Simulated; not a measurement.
Entries from a set of simulations; values are calculated unless marked as measured.

**Lattice dynamics of KBiO3 (model cell, started as cubic perovskite with Bi in the octahedra)**

The structure is cubic, space group Pm-3m (No. 221). The conventional cell has a = 4.203 Å, b = 4.203 Å, c = 4.203 Å, α = 90.00°, β = 90.00°, γ = 90.00°. Nearest to K lie 12 O at 2.97 Å. Nearest to Bi lie 6 O at 2.10 Å. Nearest to O lie 2 Bi at 2.10 Å and 4 K at 2.97 Å. Farther neighbours and most contacts between anions are not listed.

```
method                                                  : DFT PBEsol, scalar-relativistic, plane waves, PAW; PAW set soft_1
program                                                 : unnamed code
settings of one run                                     : cutoff 420 eV, 8×8×8 k-mesh, 4×4×4 q-mesh, Methfessel-Paxton occupations, smearing width 0.2 eV, PAW set soft 1
cost                                                    : 2 runs, 11 min in all on 4 threads of Arm Neoverse V2, shared host (the runs of this entry)
notes                                                   : The structure was built from a prototype and need not be the compound’s stable phase. The program’s warnings: eigensolver not converged and vibrations at or below zero. With no gap, or one that is small against the smearing, the frequencies hang on the k mesh and the smearing, most of all near Kohn anomalies. Spin-orbit coupling is left out, which can matter for the heavy elements here. The PAW files were made for PBE and serve the other functionals too. A phonon run warned that its eigensolver left some bands unconverged in a pass. The starting cell was built on a prototype and not taken from a measurement, so the phase need not exist. [rest of the remark cut]
space group (within 0.01 Å)                             : Pm-3m
volume per atom                                         : 14.9 Å³
electronic character                                    : no gap on this mesh
highest optical mode at the zone centre (no LO-TO term) : 549 cm⁻¹
lowest optical zone-centre mode                         : 102 cm⁻¹
lowest mode on the q mesh (acoustic modes at Γ apart)   : -139 cm⁻¹
highest frequency on the path or at a solved wavevector : 651 cm⁻¹
imaginary modes on the 4×4×4 q mesh                     : yes
```

Modes are clearly imaginary (beyond 10i cm⁻¹) at 7 of the 10 irreducible wavevectors, most at q = (-0.5, -0.5, -0.5) (138.6i cm⁻¹), so this structure is not a minimum of the energy. The optical modes at Γ span 102 to 549 cm⁻¹.

[Logs are printed without paths, hosts, clocks, repeated set-up lines and the standing remarks that a program may print on its own settings, such as how far it seeks lower states.]

[Hosts, paths, dates, database ids (printed as entryN), source tags and the programs' standing remarks are cut or masked in the printed files.]
